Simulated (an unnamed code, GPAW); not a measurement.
# stilbene-4,4'-dithiol between two Pt chains: relaxation, then transmission at several levels

Aim: the conductance of stilbene-4,4'-dithiol between two Pt chains after relaxation, and whether geometry, basis or functional moves it most.

Calculated with GPAW 26.7.0 and the unnamed code; unnamed-code plane waves; relaxation of the junction with the lead ends held, in the first sound run; inputs show where later runs differ.

## 1. Starting point

The cell holds 42 atoms: 16 Pt, 2 S, 10 H and 14 C. Cell: a = 13.391 Å, b = 10.821 Å, c = 50.867 Å, α = 90.0°, β = 90.0°, γ = 90.0°. Regions: left lead, 8 atoms (8 Pt); channel, 26 atoms (2 S, 10 H and 14 C); right lead, 8 atoms (8 Pt). Vacuum lies along a and b. The structure is stacked along c, and the current runs across the ab planes.

## 2. Relaxation

Transmission follows bond lengths closely, so the atoms between the held lead ends are relaxed first, from a slightly shaken start that lets symmetry break.

input.yaml

```yaml
crystal:
  lattice:
    - [13.390681609, 0.0, 0.0]
    - [0.0, 10.8212116459, 0.0]
    - [0.0, 0.0, 50.8674467416]
  atoms:
    - { symbol: Pt, position: [0.5, 0.5, 0.023590726] }
    - { symbol: Pt, position: [0.5, 0.5, 0.0707721781] }
    - { symbol: Pt, position: [0.5, 0.5, 0.1179536302] }
    - { symbol: Pt, position: [0.5, 0.5, 0.1651350822] }
    - { symbol: Pt, position: [0.5, 0.5, 0.2123165343] }
    - { symbol: Pt, position: [0.5, 0.5, 0.2594979863] }
    - { symbol: Pt, position: [0.5006826772, 0.4971168179, 0.3071220306] }
    - { symbol: Pt, position: [0.5021072073, 0.4945910811, 0.3530929065] }
    - { symbol: S, position: [0.392375797, 0.3688269683, 0.377494781] }
    - { symbol: H, position: [0.5752441622, 0.3990950329, 0.407900178] }
    - { symbol: C, position: [0.4170612878, 0.3838029748, 0.4120474028] }
    - { symbol: C, position: [0.5126400142, 0.3940414199, 0.4204625282] }
    - { symbol: H, position: [0.2635789334, 0.3657820098, 0.422800371] }
    - { symbol: C, position: [0.336649851, 0.3792090585, 0.4296330867] }
    - { symbol: C, position: [0.5322843868, 0.3999537896, 0.4483585859] }
    - { symbol: H, position: [0.6106865657, 0.4135091882, 0.4549446717] }
    - { symbol: C, position: [0.361686953, 0.3827128043, 0.4564258909] }
    - { symbol: C, position: [0.4528363989, 0.397001511, 0.4668364383] }
    - { symbol: H, position: [0.2939502862, 0.3776756906, 0.4698209152] }
    - { symbol: C, position: [0.4723347746, 0.4081525479, 0.4949701517] }
    - { symbol: H, position: [0.6021884541, 0.3009796825, 0.4968938344] }
    - { symbol: H, position: [0.415616915, 0.4620754076, 0.5053512552] }
    - { symbol: C, position: [0.5494767855, 0.3541477807, 0.5075641024] }
    - { symbol: H, position: [0.7261212274, 0.3747789021, 0.5315697281] }
    - { symbol: C, position: [0.5631158081, 0.362986394, 0.5357108894] }
    - { symbol: C, position: [0.6653144856, 0.373273487, 0.5458978528] }
    - { symbol: H, position: [0.4052358623, 0.3461803942, 0.5474454183] }
    - { symbol: C, position: [0.4868882134, 0.3610783888, 0.5544636348] }
    - { symbol: C, position: [0.6798853509, 0.382320009, 0.5728385028] }
    - { symbol: H, position: [0.7568653167, 0.388962407, 0.5784925157] }
    - { symbol: C, position: [0.5021763523, 0.368357143, 0.5810978459] }
    - { symbol: C, position: [0.6033764545, 0.3788514235, 0.590361845] }
    - { symbol: H, position: [0.4431597292, 0.3608870394, 0.5948822903] }
    - { symbol: S, position: [0.625266478, 0.3882446659, 0.6243289058] }
    - { symbol: Pt, position: [0.497320884, 0.5013500498, 0.645862271] }
    - { symbol: Pt, position: [0.5000279914, 0.5013327897, 0.6935839115] }
    - { symbol: Pt, position: [0.5, 0.5, 0.7405020137] }
    - { symbol: Pt, position: [0.5, 0.5, 0.7876834657] }
    - { symbol: Pt, position: [0.5, 0.5, 0.8348649178] }
    - { symbol: Pt, position: [0.5, 0.5, 0.8820463698] }
    - { symbol: Pt, position: [0.5, 0.5, 0.9292278219] }
    - { symbol: Pt, position: [0.5, 0.5, 0.976409274] }
kpoints:
  mp_grid: { grid: [1, 1, 2] }
hamiltonian:
  xc: pbe
scf:
  occupations: { method: fermi_dirac, width: 0.1 }
relax:
  f_tol: 0.03
  max_steps: 80
  constraints: [{ sites: [0, 1, 2, 3, 4, 5, 36, 37, 38, 39, 40, 41] }]
```

Started as:

```bash
$ dft run input.yaml --threads 4 --pin off --max-ram 8192MiB --backend cpu --events-out ev --progress --plain --runs-dir out
```

Numbers of over 12 decimals in the logs are rounded to 6 here.

Output:

```text
Engine: dft, aarch64-unknown-linux-gnu
Pseudopotentials: kind: paw
Pseudopotential: Pt, paw, valence charge 18, recommended cutoff 420 eV (normal), Pt.paw
Pseudopotential: S, paw, valence charge 6, recommended cutoff 420 eV (normal), S.paw
Pseudopotential: H, paw, valence charge 1, recommended cutoff 420 eV (normal), H.paw
Pseudopotential: C, paw, valence charge 4, recommended cutoff 420 eV (normal), C.paw
Functional definition: PBE
  parameter kappa = 0.804
  parameter beta = 0.066725
  exchange = pbe_x(kappa = kappa, mu = beta*pi^2/3)
  correlation = pbe_c(beta = beta)
Crystal: 42 atoms, lattice volume = 7370.866 Å³
Basis set: ecut = 420 eV, 144071 PW (Γ), exchange–correlation on 180×150×720 points (8 copies of the dense FFT grid, shifted against one another)
Bands: 225, of which v1, the nominal top of the filled ones, is band 183 counted from 1 (182 counted from 0)
Symmetry: 1 space group operations
Space group: P1 (ITA 1), of the structure as read, at distance tolerance 1.9e-4 Å
k-points: 2
Non-local potential: Pt, projectors of the file, l = 0: 3, l = 1: 2, l = 2: 2, l = 3: 1
Non-local potential: S, projectors of the file, l = 0: 2, l = 1: 2, l = 2: 2
Non-local potential: H, projectors of the file, l = 0: 2, l = 1: 1
Non-local potential: C, projectors of the file, l = 0: 2, l = 1: 2, l = 2: 1
PAW form: soft (Blöchl's): semilocal exchange-correlation on the pseudo side does not see the compensation charge
PAW one-centre angular grid: Pt, 590 points (default); XC on 64 Gauss nodes
PAW one-centre angular grid: S, 110 points (default); XC on 64 Gauss nodes
PAW one-centre angular grid: H, 110 points (default); XC on 64 Gauss nodes
PAW one-centre angular grid: C, 110 points (default); XC on 64 Gauss nodes
Initial density: superposition of atomic densities (neutral atoms: chi_scale 0, normalization atom), corrected by the library's trained network
Initial wavefunctions: pseudopotential atomic-orbital guess
Functional: x = pbe(κ = 0.804, μ = 0.219515), c = pbe(β = 0.066725)
SCF iter   1: F=—  HF=-205802.911905 eV  |F-HF|=—  |Δ(HF+E_count)|=         —  Δρ=9.89e-3  dr2=9.02e1  ethr=1.77e-3  ⟨swp⟩=17.5  Hψ=3903  notcnv=0  defer=47
preconditioner: auto → LDOS  [metal: Δε(μ)=0.057 eV  Ē_g=6.838 eV  σ=0.100 eV  W_gap=0.14  n_scr=564 (ndim 8)  ℏωp=6.7 eV  f_vac=0.839  D(μ)=34.86/eV (n_scr^D=98)  β→1.0]
SCF iter   2: F=—  HF=-205801.268157 eV  |F-HF|=—  |Δ(HF+E_count)|=    1.64e0  Δρ=4.38e-3  dr2=3.29e0  ethr=1.77e-3  ⟨swp⟩=2.5  Hψ=931  notcnv=0  defer=48
SCF iter   3: F=—  HF=-205801.313794 eV  |F-HF|=—  |Δ(HF+E_count)|=   4.56e-2  Δρ=1.75e-3  dr2=2.35e-1  ethr=8.99e-4  ⟨swp⟩=3.0  Hψ=1061  notcnv=0  defer=36
SCF iter   4: F=—  HF=-205801.287490 eV  |F-HF|=—  |Δ(HF+E_count)|=   2.63e-2  Δρ=5.31e-4  dr2=6.54e-2  ethr=6.41e-5  ⟨swp⟩=2.0  Hψ=1080  notcnv=0  defer=36
SCF iter   5: F=—  HF=-205801.288005 eV  |F-HF|=—  |Δ(HF+E_count)|=   5.15e-4  Δρ=2.92e-4  dr2=1.43e-2  ethr=1.79e-5  ⟨swp⟩=3.0  Hψ=1029  notcnv=0  defer=36
SCF iter   6: F=—  HF=-205801.287713 eV  |F-HF|=—  |Δ(HF+E_count)|=   2.92e-4  Δρ=1.75e-4  dr2=6.09e-3  ethr=3.91e-6  ⟨swp⟩=2.0  Hψ=1081  notcnv=0  defer=36
SCF iter   7: F=—  HF=-205801.287837 eV  |F-HF|=—  |Δ(HF+E_count)|=   1.23e-4  Δρ=7.76e-5  dr2=1.26e-3  ethr=1.66e-6  ⟨swp⟩=3.0  Hψ=976  notcnv=0  defer=36
SCF iter   8: F=—  HF=-205801.288143 eV  |F-HF|=—  |Δ(HF+E_count)|=   3.06e-4  Δρ=2.91e-5  dr2=1.22e-4  ethr=3.46e-7  ⟨swp⟩=3.0  Hψ=1037  notcnv=0  defer=36
SCF iter   9: F=—  HF=-205801.288207 eV  |F-HF|=—  |Δ(HF+E_count)|=   6.42e-5  Δρ=1.14e-5  dr2=2.30e-5  ethr=3.33e-8  ⟨swp⟩=3.0  Hψ=1020  notcnv=0  defer=36
SCF iter  10: F=-205801.288229 eV  HF=-205801.288226 eV  |F-HF|=3.33e-6  |Δ(HF+E_count)|=   1.88e-5  Δρ=5.55e-6  dr2=4.68e-6  ethr=6.15e-9  ⟨swp⟩=4.0  Hψ=1625  notcnv=0
SCF 1 converged in 10 iterations: F = -205801.288229 eV  dr2 = 4.68e-6
  greatest PAW one-centre occupation: 1.000 electrons in one spin orbital (limit 2), on the Pt atom at site 6 (counted from 0), in its partial waves of l = 0
relax step   1: F+E_penalty+E_count = -205801.28822900 eV  Δ(F+E_penalty+E_count) = +0.000e0 eV  max|allowed force component| = 5.238e0 eV/Å  Δτ_max = 0.0000 Å  (10 SCF iters, dr2 threshold 2.25e-5 eV, accepted)
Initial density: handed on by an earlier stage of this run
Initial wavefunctions: those handed on with the density
iter 1 solved again at ethr=1.21e-3 eV; its pass at ethr=3.10e-3 eV (dr2=4.41e0 eV) is discarded
SCF iter   1: F=—  HF=-205802.855135 eV  |F-HF|=—  |Δ(HF+E_count)|=         —  Δρ=6.67e-3  dr2=4.47e0  ethr=1.21e-3  ⟨swp⟩=1.0  Hψ=3497  notcnv=0  defer=36
preconditioner: auto → LDOS  [metal: Δε(μ)=0.002 eV  Ē_g=6.575 eV  σ=0.100 eV  W_gap=0.01  n_scr=564 (ndim 8)  ℏωp=6.6 eV  f_vac=0.841  D(μ)=32.25/eV (n_scr^D=90)  β→1.0]
SCF iter   2: F=—  HF=-205802.648242 eV  |F-HF|=—  |Δ(HF+E_count)|=   2.07e-1  Δρ=2.69e-3  dr2=8.33e-1  ethr=1.21e-3  ⟨swp⟩=4.0  Hψ=1138  notcnv=0  defer=36
SCF iter   3: F=—  HF=-205802.479043 eV  |F-HF|=—  |Δ(HF+E_count)|=   1.69e-1  Δρ=1.10e-3  dr2=1.63e-1  ethr=2.28e-4  ⟨swp⟩=3.0  Hψ=1182  notcnv=0  defer=36
SCF iter   4: F=—  HF=-205802.444025 eV  |F-HF|=—  |Δ(HF+E_count)|=   3.50e-2  Δρ=2.59e-4  dr2=8.85e-3  ethr=4.46e-5  ⟨swp⟩=2.0  Hψ=1212  notcnv=0  defer=36
SCF iter   5: F=—  HF=-205802.444003 eV  |F-HF|=—  |Δ(HF+E_count)|=   2.19e-5  Δρ=1.08e-4  dr2=2.07e-3  ethr=2.42e-6  ⟨swp⟩=2.0  Hψ=1055  notcnv=0  defer=36
SCF iter   6: F=—  HF=-205802.444618 eV  |F-HF|=—  |Δ(HF+E_count)|=   6.15e-4  Δρ=6.23e-5  dr2=6.27e-4  ethr=5.66e-7  ⟨swp⟩=2.0  Hψ=985  notcnv=0  defer=36
SCF iter   7: F=—  HF=-205802.444902 eV  |F-HF|=—  |Δ(HF+E_count)|=   2.85e-4  Δρ=2.90e-5  dr2=1.35e-4  ethr=1.71e-7  ⟨swp⟩=2.0  Hψ=995  notcnv=0  defer=36
SCF iter   8: F=-205802.444991 eV  HF=-205802.444964 eV  |F-HF|=2.73e-5  |Δ(HF+E_count)|=   6.14e-5  Δρ=1.30e-5  dr2=2.57e-5  ethr=2.73e-8  ⟨swp⟩=3.0  Hψ=2202  notcnv=0
SCF 2 converged in 8 iterations: F = -205802.444991 eV  dr2 = 2.57e-5
relax step   2: F+E_penalty+E_count = -205802.44499124 eV  Δ(F+E_penalty+E_count) = -1.157e0 eV  max|allowed force component| = 2.151e0 eV/Å  Δτ_max = 0.1937 Å  (8 SCF iters, dr2 threshold 1.00e-4 eV, accepted)
iter 1 solved again at ethr=1.67e-4 eV; its pass at ethr=3.10e-3 eV (dr2=6.13e-1 eV) is discarded
SCF iter   1: F=—  HF=-205802.845087 eV  |F-HF|=—  |Δ(HF+E_count)|=         —  Δρ=3.30e-3  dr2=5.73e-1  ethr=1.67e-4  ⟨swp⟩=1.5  Hψ=3174  notcnv=0  defer=36
preconditioner: auto → LDOS  [metal: Δε(μ)=0.029 eV  Ē_g=6.604 eV  σ=0.100 eV  W_gap=0.07  n_scr=564 (ndim 8)  ℏωp=6.6 eV  f_vac=0.840  D(μ)=31.38/eV (n_scr^D=90)  β→1.0]
[...]
SCF iter   1: F=—  HF=-205803.736247 eV  |F-HF|=—  |Δ(HF+E_count)|=         —  Δρ=6.25e-4  dr2=1.81e-2  ethr=4.15e-5  ⟨swp⟩=2.5  Hψ=1588  notcnv=0  defer=38
preconditioner: auto → LDOS  [metal: Δε(μ)=0.055 eV  Ē_g=6.643 eV  σ=0.100 eV  W_gap=0.13  n_scr=564 (ndim 8)  ℏωp=6.6 eV  f_vac=0.840  D(μ)=32.23/eV (n_scr^D=90)  β→1.0]
SCF iter   2: F=—  HF=-205803.734555 eV  |F-HF|=—  |Δ(HF+E_count)|=   1.69e-3  Δρ=2.77e-4  dr2=9.87e-3  ethr=4.93e-6  ⟨swp⟩=3.0  Hψ=1243  notcnv=0  defer=38
SCF iter   3: F=—  HF=-205803.731231 eV  |F-HF|=—  |Δ(HF+E_count)|=   3.32e-3  Δρ=4.17e-5  dr2=9.71e-5  ethr=2.70e-6  ⟨swp⟩=3.5  Hψ=1071  notcnv=0  defer=38
SCF iter   4: F=—  HF=-205803.731355 eV  |F-HF|=—  |Δ(HF+E_count)|=   1.24e-4  Δρ=1.24e-5  dr2=1.99e-5  ethr=2.65e-8  ⟨swp⟩=3.0  Hψ=1166  notcnv=0  defer=38
SCF iter   5: F=—  HF=-205803.731356 eV  |F-HF|=—  |Δ(HF+E_count)|=   5.99e-7  Δρ=3.63e-6  dr2=1.75e-6  ethr=5.45e-9  ⟨swp⟩=2.0  Hψ=1060  notcnv=0  defer=38
SCF iter   6: F=—  HF=-205803.731360 eV  |F-HF|=—  |Δ(HF+E_count)|=   4.12e-6  Δρ=2.00e-6  dr2=6.15e-7  ethr=4.78e-10  ⟨swp⟩=2.0  Hψ=1049  notcnv=0  defer=38
SCF iter   7: F=—  HF=-205803.731362 eV  |F-HF|=—  |Δ(HF+E_count)|=   2.08e-6  Δρ=9.92e-7  dr2=1.48e-7  ethr=1.68e-10  ⟨swp⟩=2.5  Hψ=1054  notcnv=0  defer=38
SCF iter   8: F=-205803.731363 eV  HF=-205803.731363 eV  |F-HF|=1.28e-7  |Δ(HF+E_count)|=   7.24e-7  Δρ=4.07e-7  dr2=2.14e-8  ethr=2.73e-11  ⟨swp⟩=4.0  Hψ=1748  notcnv=0
SCF 25 converged in 8 iterations: F = -205803.731363 eV  dr2 = 2.14e-8
relax step  25: F+E_penalty+E_count = -205803.73136265 eV  Δ(F+E_penalty+E_count) = -2.610e-4 eV  max|allowed force component| = 2.300e-2 eV/Å  Δτ_max = 0.0178 Å  (8 SCF iters, accepted)
SCF converged after 8 iterations
Free energy (F): -205803.731363 eV
Harris-Foulkes:  -205803.731363 eV  (|F-HF|=1.28e-7)
Internal energy: -205802.646465 eV  (E = F + TS)
E sigma→0 (E₀):  -205803.188914 eV
Entropy (-TS):   -1.084898 eV (-25.831 meV/atom)
Fermi energy:    -4.419139 eV
--- Per-component energies (eV) ---
  E_band       = -10591.211154
  E_kinetic    = 11784.025919
  E_local      = -130269.018425  (includes V_loc(G=0)·N_el)
  E_nonlocal   = 3685.989280
  E_hartree    = 57433.569314
  E_xc         = -5090.456587
  E_vxc        = -5889.238361  (∫ρ·V_xc dr)
  E_paw        = -153880.042858  (= ΣΔE_a)
  E_vpaw       = -4770.096476  (= ΣTr[D̂ρ^β])
  E_aug_tail   = -0.010444  (compensation charges beyond the density's cutoff)
  E_ewald      = 10533.297337
  E_smearing   = -1.084898  (= −TS)
  E_closure    = -0.000000  (closes the sum)
  Σ components = -205803.731363   (vs F -205803.731363, Δ=0.00e0)
--- Forces (eV/Å), atoms counted from 1 ---
  atom   1  Pt     0.04251384     0.01829309    -0.00757736
  atom   2  Pt     0.08648650     0.00178838    -0.01376531
  atom   3  Pt    -0.01667133    -0.00534286     0.01438671
  atom   4  Pt    -0.07082756    -0.03877281     0.06490028
  atom   5  Pt    -0.19428788    -0.05558604    -0.05783041
  atom   6  Pt     0.23065072     0.07649615    -0.28324512
  atom   7  Pt     0.00942443     0.00416973    -0.00249735
  atom   8  Pt    -0.00925907    -0.00320779     0.00350714
  atom   9  S      0.01665864     0.00175912     0.01875021
  atom  10  H     -0.00291616    -0.00108733     0.00474335
  atom  11  C      0.00900796    -0.00127284    -0.02223208
  atom  12  C     -0.01909495     0.00166252    -0.01300178
  atom  13  H      0.01086421     0.00204000     0.00421125
  atom  14  C      0.00145773    -0.00101121     0.00842387
  atom  15  C      0.00558083    -0.00024285     0.01711563
  atom  16  H     -0.02027793    -0.00204497    -0.01010981
  atom  17  C     -0.00182647     0.00372177    -0.00710617
  atom  18  C      0.00164360    -0.00012469    -0.00867937
  atom  19  H      0.00684542    -0.00139043    -0.00027317
  atom  20  C      0.00118459    -0.00088260     0.00752656
  atom  21  H     -0.00398510    -0.00252944     0.00014017
  atom  22  H      0.00437804     0.00077104    -0.00264958
  atom  23  C     -0.00229664     0.00271655    -0.00487190
  atom  24  H      0.00036485    -0.00091028     0.00708582
  atom  25  C      0.01895457    -0.00093105     0.00552556
  atom  26  C     -0.01781343     0.00205276    -0.00921381
  atom  27  H      0.02130926    -0.00074647     0.00620979
  atom  28  C     -0.00981412    -0.00004553     0.00509856
  atom  29  C     -0.00122147     0.00007830     0.00359491
  atom  30  H     -0.01443428     0.00090388    -0.00740565
  atom  31  C      0.01514426     0.00085209    -0.00041900
  atom  32  C      0.00089324    -0.00129275     0.02059995
  atom  33  H      0.00422240     0.00027047    -0.00392825
  atom  34  S     -0.01144714    -0.00054833    -0.02299704
  atom  35  Pt    -0.00416824     0.00249512     0.00013818
  atom  36  Pt     0.00445960    -0.00005765    -0.00045725
  atom  37  Pt    -0.24512824     0.07776363     0.29200521
  atom  38  Pt     0.19319686    -0.05522157     0.04890102
  atom  39  Pt     0.07208133    -0.03892394    -0.06289826
  atom  40  Pt     0.01751303    -0.00604930    -0.01277692
  atom  41  Pt    -0.08632047     0.00191771     0.01442889
  atom  42  Pt    -0.04300400     0.01833665     0.00662294
  max |Σ_I F_I| component: 1.34e-4 eV/Å
--- Relaxed structure (25 steps of the walk, 25 accepted, 0 SCFs on fresh bases) ---
  F+E_penalty+E_count = -205803.73136265 eV   max|allowed force component| = 2.300e-2 eV/Å
  atoms:
    - { symbol: Pt, position: [0.5, 0.5, 0.023591] }
    - { symbol: Pt, position: [0.5, 0.5, 0.0707721781] }
    - { symbol: Pt, position: [0.5, 0.5, 0.117954] }
    - { symbol: Pt, position: [0.5, 0.5, 0.1651350822] }
    - { symbol: Pt, position: [0.5, 0.5, 0.2123165343] }
    - { symbol: Pt, position: [0.5, 0.5, 0.259498] }
    - { symbol: Pt, position: [0.403568, 0.452906, 0.297590] }
    - { symbol: Pt, position: [0.436272, 0.490158, 0.343600] }
    - { symbol: S, position: [0.341491, 0.473872, 0.377956] }
    - { symbol: H, position: [0.547692, 0.481128, 0.404505] }
    - { symbol: C, position: [0.387476, 0.466895, 0.410218] }
    - { symbol: C, position: [0.487910, 0.473865, 0.418972] }
    - { symbol: H, position: [0.233814, 0.450338, 0.423245] }
    - { symbol: C, position: [0.311500, 0.456608, 0.429562] }
    - { symbol: C, position: [0.510340, 0.472092, 0.445562] }
    - { symbol: H, position: [0.588549, 0.478252, 0.451445] }
    - { symbol: C, position: [0.334734, 0.455551, 0.456015] }
    - { symbol: C, position: [0.434698, 0.463539, 0.465176] }
    - { symbol: H, position: [0.274438, 0.448364, 0.470381] }
    - { symbol: C, position: [0.451630, 0.462954, 0.493251] }
    - { symbol: H, position: [0.609481, 0.469158, 0.494676] }
    - { symbol: H, position: [0.383142, 0.458697, 0.504955] }
    - { symbol: C, position: [0.541000, 0.466606, 0.506403] }
    - { symbol: H, position: [0.718762, 0.465556, 0.528972] }
    - { symbol: C, position: [0.558235, 0.467221, 0.534463] }
    - { symbol: C, position: [0.658653, 0.466999, 0.543469] }
    - { symbol: H, position: [0.404243, 0.468652, 0.548442] }
    - { symbol: C, position: [0.482757, 0.468570, 0.554189] }
    - { symbol: C, position: [0.682389, 0.468428, 0.569880] }
    - { symbol: H, position: [0.760378, 0.468159, 0.576087] }
    - { symbol: C, position: [0.505669, 0.470767, 0.580762] }
    - { symbol: C, position: [0.606447, 0.471385, 0.589356] }
    - { symbol: H, position: [0.445943, 0.472316, 0.595323] }
    - { symbol: S, position: [0.652988, 0.479427, 0.621556] }
    - { symbol: Pt, position: [0.558977, 0.489367, 0.656156] }
    - { symbol: Pt, position: [0.594682, 0.453810, 0.702075] }
    - { symbol: Pt, position: [0.5, 0.5, 0.7405020137] }
    - { symbol: Pt, position: [0.5, 0.5, 0.7876834657] }
    - { symbol: Pt, position: [0.5, 0.5, 0.8348649178] }
    - { symbol: Pt, position: [0.5, 0.5, 0.882046] }
    - { symbol: Pt, position: [0.5, 0.5, 0.929228] }
    - { symbol: Pt, position: [0.5, 0.5, 0.976409] }
```

It took 2.3 h on 4 threads of Arm Neoverse N1, shared host; peak memory 7.1 GiB; 9.1 h of CPU time.

The steps of the relaxation (22 of 25):

| step | energy less that of the first step (eV) | largest force component (eV/Å) |
| --- | --- | --- |
| 1 | 0.0000 | 5.2381 |
| 2 | -1.1568 | 2.1510 |
| 3 | -1.4328 | 1.2461 |
| 4 | -1.6631 | 0.5238 |
| 6 | -1.9951 | 0.2590 |
| 7 | -2.1592 | 0.1886 |
| 8 | -2.2875 | 0.1886 |
| 9 | -2.3677 | 0.1027 |
| 10 | -2.4021 | 0.0818 |
| 11 | -2.4138 | 0.0664 |
| 12 | -2.4196 | 0.0704 |
| 14 | -2.4257 | 0.0560 |
| 15 | -2.4279 | 0.0604 |
| 16 | -2.4296 | 0.0548 |
| 17 | -2.4319 | 0.0392 |
| 18 | -2.4347 | 0.0898 |
| 19 | -2.4367 | 0.0954 |
| 20 | -2.4390 | 0.0620 |
| 22 | -2.4417 | 0.0432 |
| 23 | -2.4423 | 0.0502 |
| 24 | -2.4429 | 0.0344 |
| 25 | -2.4431 | 0.0230 |

The atoms that moved most (Å):

| atom | dx | dy | dz | length |
| --- | --- | --- | --- | --- |
| H21 | 0.098 | 1.820 | -0.113 | 1.826 |
| Pt7 | -1.300 | -0.478 | -0.485 | 1.468 |
| Pt36 | 1.267 | -0.514 | 0.432 | 1.434 |
| H27 | -0.013 | 1.325 | 0.051 | 1.326 |
| S9 | -0.681 | 1.137 | 0.023 | 1.325 |
| C23 | -0.114 | 1.217 | -0.059 | 1.224 |
| H33 | 0.037 | 1.206 | 0.022 | 1.207 |
| C28 | -0.055 | 1.163 | -0.014 | 1.165 |

Numbers from this step:

```
free energy         : -205803.7314 eV
smearing term TS    : 1.085 eV
symmetry operations : 1
```

The relaxation lowered the energy of the cell by 2.44 eV.

(Continued in part 2 of 4.)

[Logs are printed without paths, hosts, clocks, repeated set-up lines and the standing remarks that a program may print on its own settings, such as how far it seeks lower states.]

[Hosts, paths, dates, database ids (printed as entryN), source tags and the programs' standing remarks are cut or masked in the printed files.]
